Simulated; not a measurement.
# Moving the knobs of a GW run on GaN (honeycomb monolayer)

Aim: change settings of a G0W0 run on GaN (honeycomb monolayer) and see what moves.

Program: an electronic-structure code. Level of theory: G0W0 on PBE, plane waves, PAW; PAW set soft_1. Results are calculated unless marked as measured.

Report form: the programs' logs are mostly left out.

In doubt: GW ran without a cut-off Coulomb interaction for the vacuum (step 4), so the values of those runs are not to be relied on.

### 1. Starting point

The cell holds 2 atoms: 1 Ga and 1 N. Its edges and angles: a = 3.212 Å, b = 3.212 Å, c = 23.200 Å, α = 90.0°, β = 90.0°, γ = 120.0°. Vacuum lies along c.

The structure was relaxed with PBE. The runs that relaxed it are not among those shown. The Coulomb interaction is cut off across the vacuum.

### 2. The base run: 6×6×1 mesh, 252 empty bands, screening to 66 eV, PAW set soft_1 files

G0W0 replaces the xc potential by the self-energy, built once from these orbitals. Only a window of levels is corrected, while the sums run over the empty bands that the input names. This step takes PAW set soft_1 files.

The input, input.yaml:

```yaml
crystal:
  lattice:
    - [3.2121602344, 0.0, 0.0]
    - [-1.6060801172, 2.781812364, 0.0]
    - [0.0, 0.0, 23.2]
  atoms:
    - { symbol: Ga, position: [0.3333333333, 0.6666666667, 0.4999998985] }
    - { symbol: "N", position: [0.6666666667, 0.3333333333, 0.5000001015] }
  periodic: [true, true, false]
kpoints:
  mp_grid: { grid: [6, 6, 1] }
hamiltonian:
  xc: pbe
  pseudopotentials: { kind: paw, paw: { folder: soft_1 } }
scf:
  occupations: { method: fixed }
gw:
  n_empty_bands: 252
  ecut_chi: 66.0
  qp_bands: [v2, c2]
  qp_kpoints: band_edges
  screening: { model: contour_deformation }
```

The run is started by

```console
$ dft run input.yaml --threads 3 --pin off --max-ram 92160MiB --backend cuda --events-out ev --progress --plain --runs-dir out --devices 1 --max-vram 13GiB
```

The job ended after 12 s (1 × NVIDIA H100 80GB HBM3 (shared by 6 runs) with 3 threads of AMD EPYC 7R13 (Zen 3), shared host; peak memory 1.3 GiB).

Numbers from this step:

- bands summed: 261
- plane waves in the screening matrix: 247
- q-points in the mesh: 36
- G0W0 gap on the mesh: 4.061 eV
- k of the valence top: 0.3333, 0.3333, 0
- k of the conduction bottom: 0, 0, 0
- starting gap on the mesh: 2.154 eV
- Z at the valence top: 0.7326
- Z at the conduction bottom: 0.8019
- least direct G0W0 gap on the computed points: 4.345 eV

The gap on the mesh goes from 2.15 eV to 4.06 eV, a correction of +1.91 eV. Between the two edge states, bare exchange in place of the xc potential would open the gap by 7.86 eV, and correlation takes back 5.95 eV.

### 3. Variant: taller cell

The cell differs from the one that the last finished run ended in (c 23.200 → 35.200 Å).

input.yaml, the sections that differ from step 2:

```yaml
crystal:
  lattice:
    - [3.2121602344, 0.0, 0.0]
    - [-1.6060801172, 2.781812364, 0.0]
    - [0.0, 0.0, 35.2]
  atoms:
    - { symbol: Ga, position: [0.3333333333, 0.6666666667, 0.4999999331] }
    - { symbol: "N", position: [0.6666666667, 0.3333333333, 0.5000000669] }
  periodic: [true, true, false]
gw:
  n_empty_bands: 382
  ecut_chi: 66.0
  qp_bands: [v2, c2]
  qp_kpoints: band_edges
  screening: { model: contour_deformation }
# kpoints, hamiltonian, scf: as in step 2
```

Run time: 22 s. Hardware: 1 × NVIDIA H100 80GB HBM3 (shared by 6 runs) with 3 threads; peak memory 1.7 GiB; 27 s of CPU time.

The G0W0 gap on the mesh is 4.063 eV.

Against the base:

| setting | base | variant |
| --- | --- | --- |
| empty bands | 252 | 382 |
| cell height (Å) | 23.2 | 35.2 |

| quantity | variant | base |
| --- | --- | --- |
| starting gap on the mesh | 2.154 | 2.154 |
| G0W0 gap on the mesh | 4.063 | 4.061 |
| least direct G0W0 gap on the computed points | 4.346 | 4.345 |
| Z at the valence top | 0.733 | 0.733 |
| Z at the conduction bottom | 0.802 | 0.802 |

### 4. Variant: repeated sheets, Coulomb interaction not cut

The cell differs from the one that the last finished run ended in (c 35.200 → 8.000 Å).

input.yaml, the sections that differ from step 3:

```yaml
crystal:
  lattice:
    - [3.2121602344, 0.0, 0.0]
    - [-1.6060801172, 2.781812364, 0.0]
    - [0.0, 0.0, 8.0]
  atoms:
    - { symbol: Ga, position: [0.3333333333, 0.6666666667, 0.4999997057] }
    - { symbol: "N", position: [0.6666666667, 0.3333333333, 0.5000002943] }
  periodic: [true, true, true]
gw:
  n_empty_bands: 87
  ecut_chi: 66.0
  qp_bands: [v2, c2]
  qp_kpoints: band_edges
  screening: { model: contour_deformation }
# kpoints, hamiltonian, scf: as in step 3
```

The job ended after 9.4 s (1 × NVIDIA H100 80GB HBM3 (shared by 6 runs) with 3 threads; peak memory 1 GiB; 6.6 s of CPU time).

Against the base:

| setting | base | variant |
| --- | --- | --- |
| empty bands | 252 | 87 |
| cell height (Å) | 23.2 | 8.0 |
| Coulomb cut-off | across the vacuum | none |

| quantity | variant | base |
| --- | --- | --- |
| starting gap on the mesh | 2.088 | 2.154 |
| G0W0 gap on the mesh | 3.656 | 4.061 |
| least direct G0W0 gap on the computed points | 3.928 | 4.345 |
| Z at the valence top | 0.730 | 0.733 |
| Z at the conduction bottom | 0.802 | 0.802 |

### 5. Results

* base: 4.06 eV, 12 s
* taller cell: 4.06 eV, 22 s
* repeated sheets, Coulomb interaction not cut: 3.66 eV, 9.4 s

What this shows: Taller cell: the gap moves by +0.002 eV. The variant differs from the base in empty bands and cell height together, so the change can't be laid to one of them. Repeated sheets, Coulomb interaction not cut: the gap moves by −0.40 eV; such settings are too crude to quote. The variant differs from the base in empty bands, cell height and Coulomb cut-off together, so the change can't be laid to one of them. All runs here use a coarse mesh and modest cutoffs; they test settings and are not final values. The mesh in the plane is coarse for a sheet; gap and any exciton binding can still move on denser ones. The many-body steps are scalar-relativistic: spin-orbit coupling is not in them.

[Paths, hosts, dates, memory and timing lines, banners, echoed tables and standing remarks are left out of the program output.]

[Logs are printed without paths, hosts, clocks, repeated set-up lines and the standing remarks that a program may print on its own settings, such as how far it seeks lower states.]

[Runs of the session that timed out or met a known fault of the program may be left out.]

[Cells called generated may have been cut or substituted from an entry of the Crystallography Open Database or the Materials Project.]

[Hosts, paths, dates, database ids (printed as entryN), source tags and the programs' standing remarks are cut or masked in the printed files.]
